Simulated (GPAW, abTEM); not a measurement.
## MgCl2 monolayer, Br on a Cl site: the scripts behind a bonding study

Short scripts, each with its output. The sheet lies in the middle of a cell with vacuum above and below.

### 1. Build the all-electron density and subtract free atoms

```text
cell
1.0
    11.010000000    0.000000000    0.000000000
     0.000000000   12.713252928    0.000000000
     0.000000000    0.000000000   11.950000000
Mg Cl Br
12 23 1
Direct
0.999884735 0.000026532 0.499546026
0.166031251 0.249905793 0.499204660
0.000013467 0.500394267 0.499986468
0.166285312 0.750433855 0.500931761
0.332431058 0.001098201 0.500008357
0.499839071 0.250063705 0.500548895
0.331584842 0.499603028 0.498769196
0.499945271 0.752230334 0.498967030
0.666527011 0.000812976 0.498800158
0.833686080 0.249727482 0.499940595
0.668688582 0.499204676 0.498099301
0.833755083 0.750261285 0.499110263
0.165619311 0.083890670 0.614995114
0.999516253 0.166635456 0.384797394
0.000182063 0.333606063 0.614755420
0.165784990 0.416828813 0.384083017
0.165540474 0.583418218 0.614835764
0.000286923 0.667155756 0.385192268
0.999529687 0.833805407 0.615029311
0.166433199 0.916767281 0.385375320
0.499922770 0.083697308 0.614856550
0.333210077 0.166836174 0.385081704
0.331752700 0.332852769 0.614120161
0.499871472 0.417174864 0.385199354
0.333824318 0.666912550 0.385653269
0.332635454 0.835211326 0.614630201
0.499453706 0.918271798 0.383895779
0.833706773 0.083127777 0.614844730
0.666446165 0.166941231 0.384987340
0.667768615 0.332666627 0.614240296
0.834500394 0.415842676 0.384207318
0.834340267 0.583528590 0.613994324
0.666051368 0.666682566 0.384716480
0.667281590 0.835292337 0.613363575
0.833456353 0.916669352 0.384117321
0.500365287 0.583829468 0.631700519
```

```python
import numpy as np
from ase.io import read
from ase.units import Bohr
from gpaw import GPAW, PW, FermiDirac
from gpaw.calculator import GPAW as OldGPAW
from gpaw.mpi import serial_comm, world
from scipy.special import erfc
from scipy.spatial import cKDTree

atoms = read("cell.vasp")
atoms.calc = GPAW(mode=PW(500), xc="PBE", kpts={"size": (1, 1, 1), "gamma": True},
                 occupations=FermiDirac(0.05), maxiter=160, symmetry={"tolerance": 1e-5}, txt="scf.txt")
atoms.get_potential_energy()
rho = atoms.calc.get_all_electron_density(gridrefinement=2)
moments = atoms.get_magnetic_moments() if atoms.calc.get_number_of_spins() == 2 else np.zeros(len(atoms))
total = atoms.get_magnetic_moment() if moments.any() else 0.0
if world.rank == 0:
    free = OldGPAW(mode=PW(500), xc="PBE", txt=None, communicator=serial_comm)
    neutral = atoms.copy()
    neutral.set_initial_magnetic_moments(None)
    free.initialize(neutral)
    free.set_positions(neutral)
    drho = rho - free.get_all_electron_density(gridrefinement=2)
    # GPAW starts from confined atoms: exchange their smooth part for that of the datasets' free atoms
    h = np.stack(np.meshgrid(*[np.fft.fftfreq(n, 1 / n) for n in drho.shape], indexing="ij"), -1)
    gabs = np.linalg.norm(h @ atoms.cell.reciprocal(), axis=-1)
    tails = np.fft.fftn(free.get_pseudo_density(gridrefinement=2))
    g, form, v0 = np.linspace(0, gabs.max(), 1500), {}, 0
    for e in set(atoms.symbols):
        idx = atoms.symbols.search(e)
        d = free.setups[idx[0]].data
        r, w = d.rgd.r_g * Bohr, d.rgd.r_g**2 * d.rgd.dr_g
        j0 = np.sinc(2 * g[:, None] * r)
        smooth = sum(f * p**2 for f, p in zip(d.f_j, d.phit_jg)) + np.sqrt(4 * np.pi) * d.nct_g
        full = sum(f * p**2 for f, p in zip(d.f_j, d.phi_jg)) + np.sqrt(4 * np.pi) * d.nc_g
        phase = sum(np.exp(-2j * np.pi * h @ s) for s in atoms.get_scaled_positions()[idx])
        tails -= np.interp(gabs, g, j0 @ (smooth * w)) * phase * drho.size / atoms.get_volume()
        form[e] = j0 @ (full * w)
        v0 += 2 * np.pi / 3 * 14.3996 * (full * w * r**2).sum() * len(idx)  # V A^3
    tails *= 0.5 * erfc((gabs - 1.8) / 0.25)  # the tails differ at long wavelengths alone
    drho += np.fft.ifftn(tails).real  # crystal minus superposed spherical free atoms
    np.save("drho.npy", drho)
    dv = atoms.get_volume() / drho.size
    print("grid", drho.shape, " electrons %.3f" % (rho.sum() * dv), " moved by bonding %.3f e" % (abs(drho).sum() * dv / 2))
    pts = np.indices(drho.shape).reshape(3, -1).T / drho.shape @ atoms.cell
    shifts = (np.indices((3, 3, 3)).reshape(3, -1).T - 1) @ atoms.cell
    images = (atoms.positions[None] + shifts[:, None]).reshape(-1, 3)
    dist, idx = cKDTree(images).query(pts, k=4)
    out = drho.ravel()[dist[:, 0] > 0.5]
    print("deformation density beyond 0.5 A of the nuclei: max %.3f, min %.3f e/A^3" % (out.max(), out.min()))
    tie = dist < dist[:, :1] + 1e-4
    q = -np.bincount((idx % len(atoms))[tie], (drho.ravel()[:, None] / tie.sum(1, keepdims=True) * tie)[tie], len(atoms)) * dv
    print("atom        x       y       z   Voronoi charge  moment")
    for a, s, c, m in zip(atoms, atoms.get_scaled_positions(), q, moments):
        print("%-2s%-3d %7.4f %7.4f %7.4f %10.3f %10.2f" % (a.symbol, a.index + 1, *s, c, m))
    np.savez("free.npz", g=g, **form)
    print("mean inner potential of superposed free atoms %.3f V" % (v0 / atoms.get_volume()))
    print("total magnetic moment %.3f muB" % total)
```

```console
$ OMP_NUM_THREADS=1 mpirun -n 4 gpaw python run.py > gpaw.log
```

```text
grid (120, 140, 126)  electrons 570.000  moved by bonding 6.500 e
deformation density beyond 0.5 A of the nuclei: max 0.106, min -0.062 e/A^3
atom        x       y       z   Voronoi charge  moment
Mg1    0.9999  0.0000  0.4995      0.357       0.00
Mg2    0.1660  0.2499  0.4992      0.357       0.00
Mg3    0.0000  0.5004  0.5000      0.356       0.00
Mg4    0.1663  0.7504  0.5009      0.359       0.00
Mg5    0.3324  0.0011  0.5000      0.358       0.00
Mg6    0.4998  0.2501  0.5005      0.360       0.00
Mg7    0.3316  0.4996  0.4988      0.351       0.00
Mg8    0.4999  0.7522  0.4990      0.352       0.00
Mg9    0.6665  0.0008  0.4988      0.357       0.00
Mg10   0.8337  0.2497  0.4999      0.357       0.00
Mg11   0.6687  0.4992  0.4981      0.352       0.00
Mg12   0.8338  0.7503  0.4991      0.359       0.00
Cl13   0.1656  0.0839  0.6150     -0.179       0.00
Cl14   0.9995  0.1666  0.3848     -0.178       0.00
Cl15   0.0002  0.3336  0.6148     -0.181       0.00
Cl16   0.1658  0.4168  0.3841     -0.180       0.00
Cl17   0.1655  0.5834  0.6148     -0.178       0.00
Cl18   0.0003  0.6672  0.3852     -0.177       0.00
Cl19   0.9995  0.8338  0.6150     -0.179       0.00
Cl20   0.1664  0.9168  0.3854     -0.180       0.00
Cl21   0.4999  0.0837  0.6149     -0.178       0.00
Cl22   0.3332  0.1668  0.3851     -0.179       0.00
Cl23   0.3318  0.3329  0.6141     -0.179       0.00
Cl24   0.4999  0.4172  0.3852     -0.177       0.00
Cl25   0.3338  0.6669  0.3857     -0.180       0.00
Cl26   0.3326  0.8352  0.6146     -0.178       0.00
Cl27   0.4995  0.9183  0.3839     -0.179       0.00
Cl28   0.8337  0.0831  0.6148     -0.182       0.00
Cl29   0.6664  0.1669  0.3850     -0.179       0.00
Cl30   0.6678  0.3327  0.6142     -0.177       0.00
Cl31   0.8345  0.4158  0.3842     -0.177       0.00
Cl32   0.8343  0.5835  0.6140     -0.179       0.00
Cl33   0.6661  0.6667  0.3847     -0.179       0.00
Cl34   0.6673  0.8353  0.6134     -0.179       0.00
Cl35   0.8335  0.9167  0.3841     -0.180       0.00
Br36   0.5004  0.5838  0.6317     -0.162       0.00
mean inner potential of superposed free atoms 5.132 V
total magnetic moment 0.000 muB
```

Time: 3.5 min on 4 cores of Arm Neoverse N1 (shared host), peak memory 2.1 GiB.

### 2. Image through focus

```python
import abtem
import numpy as np
from ase.build import make_supercell
from ase.io import read

abtem.config.set({"dask.lazy": False, "fft": "fftw", "diagnostics.progress_bar": False})
M = [[1, 0, 0], [0, 1, 0], [0, 0, 1]]  # rows: x, y and beam direction in the primitive cell's axes
unit = make_supercell(read("cell.vasp"), M)
unit.set_cell(list(unit.cell.lengths()) + [90, 90, 90], scale_atoms=True)
unit.positions[:, 2] += 0.1967  # keeps atomic planes off the slice boundaries
unit.wrap()
slab = unit * (1, 1, 1)
print(slab.get_chemical_formula(), "| box %.2f x %.2f x %.2f A" % tuple(slab.cell.lengths()))

# change of the potential by bonding, from the DFT deformation density (Poisson's equation term by term)
drho = np.load("drho.npy")
prim = read("cell.vasp")
h = np.stack(np.meshgrid(*[np.fft.fftfreq(n, 1 / n) for n in drho.shape], indexing="ij"), -1).reshape(-1, 3).astype(int)
g2 = ((h @ prim.cell.reciprocal()) ** 2).sum(1)
keep = (g2 > 0) & (g2 < 2.5**2)
shape = (138, 159, 72)
vg = np.zeros(shape, complex)
hm = h[keep] @ np.array(M).T
move = np.exp(-2j * np.pi * hm[:, 2] * (0.1967 / unit.cell[2, 2] - 0.5 / shape[2]))  # the same shift, sampled at mid-points
vg[tuple(hm.T % np.array(shape)[:, None])] = -14.3996 / np.pi * (np.fft.fftn(drho).ravel() / drho.size)[keep] / g2[keep] * move
dV = np.fft.ifftn(vg).real * vg.size
dV -= dV[:, :, 0].mean()  # zero in the vacuum
dV = dV.reshape(138, 159, 12, 6).mean(3) * unit.cell[2, 2] / 12  # V A, projected in each slice
dV = np.tile(dV.transpose(2, 0, 1), (1, 1, 1))


def build(atoms):
    p = abtem.Potential(atoms, gpts=(138, 159), slice_thickness=[slab.cell[2, 2] / 12] * 12,
                        parametrization="lobato", projection="finite", exit_planes=6).build()
    p.array[:] += BONDING * dV
    return p


def potentials():
    yield build(slab)  # atoms at rest


for label, BONDING in (("IAM", 0.0), ("DFT", 1.0)):
    print("=====", label)
    potential = build(slab)
    print("grid", potential.gpts, "slices", potential.num_slices)
    thickness = potential.exit_thicknesses
    columns = [  # name, x, y (A)
        ("Br", 5.509, 7.422),
        ("Cl_1st", 7.333, 8.476),
        ("Cl_2nd", 9.186, 7.419),
        ("Mg_3rd", 9.180, 9.538),
        ("Mg_far", 11.009, 0.000),
        ("Cl_far", 11.005, 2.118),
        ("void", 3.028, 3.178),
    ]
    waves = [abtem.PlaneWave(energy=80000).multislice(p) for p in potentials()]
    stack = []
    for defocus in [-200, -130, -40.0, 130, 200]:
        ctf = abtem.CTF(energy=80000, Cs=-80000, defocus=defocus, focal_spread=20, semiangle_cutoff=35)
        ims = [w.apply_ctf(ctf).intensity() for w in waves]
        im = sum(ims[1:], ims[0]) / len(ims)
        a = im.array.reshape(len(thickness), 1, -1, 1, im.array.shape[-1] // 1).mean(axis=(1, 3))
        a = a / im.array[0].mean()
        stack.append(a)
        print("defocus %.0f A: intensity at the columns, vacuum = 1" % defocus)
        print("  t (A)     min     max" + "".join("%10s" % c[0][:9] for c in columns))
        for t, b in list(zip(thickness, a))[1:]:
            at = [b[round(x / im.sampling[0]) % b.shape[0], round(y / im.sampling[1]) % b.shape[1]] for _, x, y in columns]
            print("%7.1f %7.3f %7.3f" % (t, b.min(), b.max()) + "".join("%10.3f" % v for v in at))
    print("Scherzer defocus %.0f A, point resolution %.2f A" % (ctf.scherzer_defocus, ctf.point_resolution))
    np.save(label + "_hrtem.npy", np.array(stack))
```

```console
$ python run.py
```

```text
BrCl23Mg12 | box 11.01 x 12.71 x 11.95 A
===== IAM
grid (138, 159) slices 12
defocus -200 A: intensity at the columns, vacuum = 1
  t (A)     min     max        Br    Cl_1st    Cl_2nd    Mg_3rd    Mg_far    Cl_far      void
    6.0   0.963   1.232     0.968     1.231     0.970     1.001     1.003     1.231     0.966
   12.0   0.891   1.246     1.246     1.187     1.241     1.141     1.148     1.207     0.905
defocus -130 A: intensity at the columns, vacuum = 1
  t (A)     min     max        Br    Cl_1st    Cl_2nd    Mg_3rd    Mg_far    Cl_far      void
    6.0   0.831   1.108     0.831     1.029     0.835     0.874     0.873     1.029     1.036
   12.0   0.731   1.140     0.813     0.785     0.791     0.748     0.745     0.802     1.113
defocus -40 A: intensity at the columns, vacuum = 1
  t (A)     min     max        Br    Cl_1st    Cl_2nd    Mg_3rd    Mg_far    Cl_far      void
    6.0   0.952   1.158     1.018     1.158     1.017     1.043     1.043     1.157     0.965
   12.0   0.889   1.257     1.257     1.237     1.202     1.158     1.158     1.233     0.904
defocus 130 A: intensity at the columns, vacuum = 1
  t (A)     min     max        Br    Cl_1st    Cl_2nd    Mg_3rd    Mg_far    Cl_far      void
    6.0   0.847   1.172     1.172     0.850     1.171     1.108     1.107     0.847     0.980
   12.0   0.906   1.237     1.078     1.110     1.097     1.220     1.210     1.082     0.933
defocus 200 A: intensity at the columns, vacuum = 1
  t (A)     min     max        Br    Cl_1st    Cl_2nd    Mg_3rd    Mg_far    Cl_far      void
    6.0   0.919   1.083     0.934     0.934     0.933     0.922     0.921     0.937     1.036
   12.0   0.793   1.121     0.793     0.803     0.822     0.793     0.797     0.803     1.101
Scherzer defocus -71 A, point resolution 0.99 A
===== DFT
grid (138, 159) slices 12
defocus -200 A: intensity at the columns, vacuum = 1
  t (A)     min     max        Br    Cl_1st    Cl_2nd    Mg_3rd    Mg_far    Cl_far      void
    6.0   0.963   1.228     0.969     1.227     0.972     1.005     1.006     1.227     0.966
   12.0   0.891   1.243     1.243     1.185     1.239     1.148     1.154     1.204     0.905
defocus -130 A: intensity at the columns, vacuum = 1
  t (A)     min     max        Br    Cl_1st    Cl_2nd    Mg_3rd    Mg_far    Cl_far      void
    6.0   0.833   1.106     0.834     1.021     0.837     0.878     0.877     1.021     1.037
   12.0   0.739   1.138     0.809     0.780     0.785     0.756     0.753     0.796     1.114
defocus -40 A: intensity at the columns, vacuum = 1
  t (A)     min     max        Br    Cl_1st    Cl_2nd    Mg_3rd    Mg_far    Cl_far      void
    6.0   0.952   1.155     1.019     1.155     1.018     1.046     1.045     1.154     0.965
   12.0   0.888   1.256     1.256     1.234     1.200     1.164     1.165     1.230     0.904
defocus 130 A: intensity at the columns, vacuum = 1
  t (A)     min     max        Br    Cl_1st    Cl_2nd    Mg_3rd    Mg_far    Cl_far      void
    6.0   0.853   1.171     1.171     0.856     1.170     1.103     1.102     0.853     0.979
   12.0   0.905   1.226     1.084     1.117     1.104     1.209     1.199     1.088     0.933
defocus 200 A: intensity at the columns, vacuum = 1
  t (A)     min     max        Br    Cl_1st    Cl_2nd    Mg_3rd    Mg_far    Cl_far      void
    6.0   0.917   1.083     0.932     0.936     0.931     0.919     0.919     0.939     1.037
   12.0   0.788   1.121     0.795     0.804     0.823     0.788     0.792     0.804     1.101
Scherzer defocus -71 A, point resolution 0.99 A
```

Time: 15 s on 1 core of Arm Neoverse N1 (shared host), peak memory 0.44 GiB.

### 3. Scan a probe

```python
import abtem
import numpy as np
from ase.build import make_supercell
from ase.io import read

abtem.config.set({"dask.lazy": False, "fft": "fftw", "diagnostics.progress_bar": False})
M = [[1, 0, 0], [0, 1, 0], [0, 0, 1]]  # rows: x, y and beam direction in the primitive cell's axes
unit = make_supercell(read("cell.vasp"), M)
unit.set_cell(list(unit.cell.lengths()) + [90, 90, 90], scale_atoms=True)
unit.positions[:, 2] += 0.1967  # keeps atomic planes off the slice boundaries
unit.wrap()
slab = unit * (2, 1, 1)
print(slab.get_chemical_formula(), "| box %.2f x %.2f x %.2f A" % tuple(slab.cell.lengths()))

# change of the potential by bonding, from the DFT deformation density (Poisson's equation term by term)
drho = np.load("drho.npy")
prim = read("cell.vasp")
h = np.stack(np.meshgrid(*[np.fft.fftfreq(n, 1 / n) for n in drho.shape], indexing="ij"), -1).reshape(-1, 3).astype(int)
g2 = ((h @ prim.cell.reciprocal()) ** 2).sum(1)
keep = (g2 > 0) & (g2 < 2.5**2)
shape = (79, 91, 72)
vg = np.zeros(shape, complex)
hm = h[keep] @ np.array(M).T
move = np.exp(-2j * np.pi * hm[:, 2] * (0.1967 / unit.cell[2, 2] - 0.5 / shape[2]))  # the same shift, sampled at mid-points
vg[tuple(hm.T % np.array(shape)[:, None])] = -14.3996 / np.pi * (np.fft.fftn(drho).ravel() / drho.size)[keep] / g2[keep] * move
dV = np.fft.ifftn(vg).real * vg.size
dV -= dV[:, :, 0].mean()  # zero in the vacuum
dV = dV.reshape(79, 91, 12, 6).mean(3) * unit.cell[2, 2] / 12  # V A, projected in each slice
dV = np.tile(dV.transpose(2, 0, 1), (1, 2, 1))


def build(atoms):
    p = abtem.Potential(atoms, gpts=(158, 91), slice_thickness=[slab.cell[2, 2] / 12] * 12,
                        parametrization="lobato", projection="finite", exit_planes=6).build()
    p.array[:] += BONDING * dV
    return p


def potentials():
    yield build(slab)  # atoms at rest


for label, BONDING in (("IAM", 0.0), ("DFT", 1.0)):
    print("=====", label)
    potential = build(slab)
    print("grid", potential.gpts, "slices", potential.num_slices)
    thickness = potential.exit_thicknesses
    probe = abtem.Probe(energy=80000, semiangle_cutoff=25, defocus=6)
    probe.grid.match(potential)
    print("wavelength %.5f A, largest angle on the grid %.0f mrad" % (probe.wavelength, min(probe.cutoff_angles)))
    detectors = {"ABF": (12, 25), "BF": (0, 12), "LAADF": (30, 80)}  # mrad
    columns = [  # name, x, y (A)
        ("Br", 5.509, 7.422),
        ("Cl_1st", 7.333, 8.476),
        ("Cl_2nd", 9.186, 7.419),
        ("Mg_3rd", 9.180, 9.538),
        ("Mg_far", 11.009, 0.000),
        ("Cl_far", 11.005, 2.118),
        ("void", 3.028, 3.178),
    ]
    scan = abtem.GridScan(start=(0.0000, 0.0000), end=(11.0100, 12.7133), gpts=(28, 32), endpoint=False)
    dets = [abtem.AnnularDetector(*v) for v in detectors.values()] + [abtem.PixelatedDetector(max_angle=38)]
    runs = [probe.scan(p, scan=scan, detectors=dets, max_batch=32) for p in potentials()]
    out = [sum(x[1:], x[0]) / len(x) for x in zip(*runs)]
    images = dict(zip(detectors, out))
    images["iCOM"] = out[-1].center_of_mass().integrate_gradient()
    np.save(label + "_pacbed.npy", out[-1].array.mean(axis=(1, 2)))
    print("PACBED pixel %.3f x %.3f mrad" % out[-1].angular_sampling)
    for name, im in images.items():
        im = im.interpolate(sampling=0.1, boundary="periodic").gaussian_filter(0.25)
        np.save(label + "_" + name + ".npy", im.array)
        print(name, "signal at the columns" + (", fraction of the beam" if name in detectors else ""))
        print("  t (A)     mean" + "".join("%10s" % c[0][:9] for c in columns))
        for t, a in list(zip(thickness, im.array))[1:]:
            at = [a[round((x - 0.0000) / im.sampling[0]) % a.shape[0], round((y - 0.0000) / im.sampling[1]) % a.shape[1]] for _, x, y in columns]
            print("%7.1f %8.5f" % (t, a.mean()) + "".join("%10.5f" % v for v in at))
```

```console
$ python run.py
```

```text
Br2Cl46Mg24 | box 22.02 x 12.71 x 11.95 A
===== IAM
grid (158, 91) slices 12
wavelength 0.04176 A, largest angle on the grid 99 mrad
PACBED pixel 1.896 x 3.285 mrad
ABF signal at the columns, fraction of the beam
  t (A)     mean        Br    Cl_1st    Cl_2nd    Mg_3rd    Mg_far    Cl_far      void
    6.0  0.74784   0.74851   0.74138   0.74853   0.74870   0.74870   0.74216   0.74817
   12.0  0.74619   0.72263   0.74176   0.74024   0.74483   0.74504   0.74261   0.74745
BF signal at the columns, fraction of the beam
  t (A)     mean        Br    Cl_1st    Cl_2nd    Mg_3rd    Mg_far    Cl_far      void
    6.0  0.24547   0.24611   0.24112   0.24610   0.24587   0.24587   0.24146   0.24610
   12.0  0.24491   0.23802   0.24106   0.24400   0.24436   0.24445   0.24137   0.24607
LAADF signal at the columns, fraction of the beam
  t (A)     mean        Br    Cl_1st    Cl_2nd    Mg_3rd    Mg_far    Cl_far      void
    6.0  0.00117   0.00022   0.00905   0.00021   0.00028   0.00027   0.00823   0.00047
   12.0  0.00291   0.02496   0.00918   0.00819   0.00449   0.00428   0.00830   0.00108
iCOM signal at the columns
  t (A)     mean        Br    Cl_1st    Cl_2nd    Mg_3rd    Mg_far    Cl_far      void
    6.0  0.00413   0.00098   0.01717   0.00100   0.00383   0.00378   0.01692   0.00281
   12.0  0.00413   0.02027   0.01320   0.01281   0.00809   0.00805   0.01291   0.00099
===== DFT
grid (158, 91) slices 12
wavelength 0.04176 A, largest angle on the grid 99 mrad
PACBED pixel 1.896 x 3.285 mrad
ABF signal at the columns, fraction of the beam
  t (A)     mean        Br    Cl_1st    Cl_2nd    Mg_3rd    Mg_far    Cl_far      void
    6.0  0.74786   0.74853   0.74146   0.74856   0.74873   0.74873   0.74224   0.74819
   12.0  0.74619   0.72271   0.74179   0.74033   0.74473   0.74494   0.74264   0.74745
BF signal at the columns, fraction of the beam
  t (A)     mean        Br    Cl_1st    Cl_2nd    Mg_3rd    Mg_far    Cl_far      void
    6.0  0.24547   0.24610   0.24114   0.24608   0.24583   0.24584   0.24148   0.24610
   12.0  0.24490   0.23798   0.24110   0.24397   0.24433   0.24442   0.24141   0.24607
LAADF signal at the columns, fraction of the beam
  t (A)     mean        Br    Cl_1st    Cl_2nd    Mg_3rd    Mg_far    Cl_far      void
    6.0  0.00116   0.00021   0.00901   0.00020   0.00028   0.00027   0.00819   0.00047
   12.0  0.00291   0.02495   0.00915   0.00816   0.00456   0.00435   0.00827   0.00108
iCOM signal at the columns
  t (A)     mean        Br    Cl_1st    Cl_2nd    Mg_3rd    Mg_far    Cl_far      void
    6.0  0.00418   0.00115   0.01689   0.00117   0.00414   0.00409   0.01663   0.00285
   12.0  0.00418   0.02016   0.01299   0.01261   0.00873   0.00867   0.01270   0.00101
```

Time: 60 s.

[Outputs are excerpts: Python notices, other lines and further rows are left out; steps that failed or that the build refused (PBEsol, TPSS) are not shown.]

[Logs are printed without paths, hosts, clocks, repeated set-up lines and the standing remarks that a program may print on its own settings, such as how far it seeks lower states.]
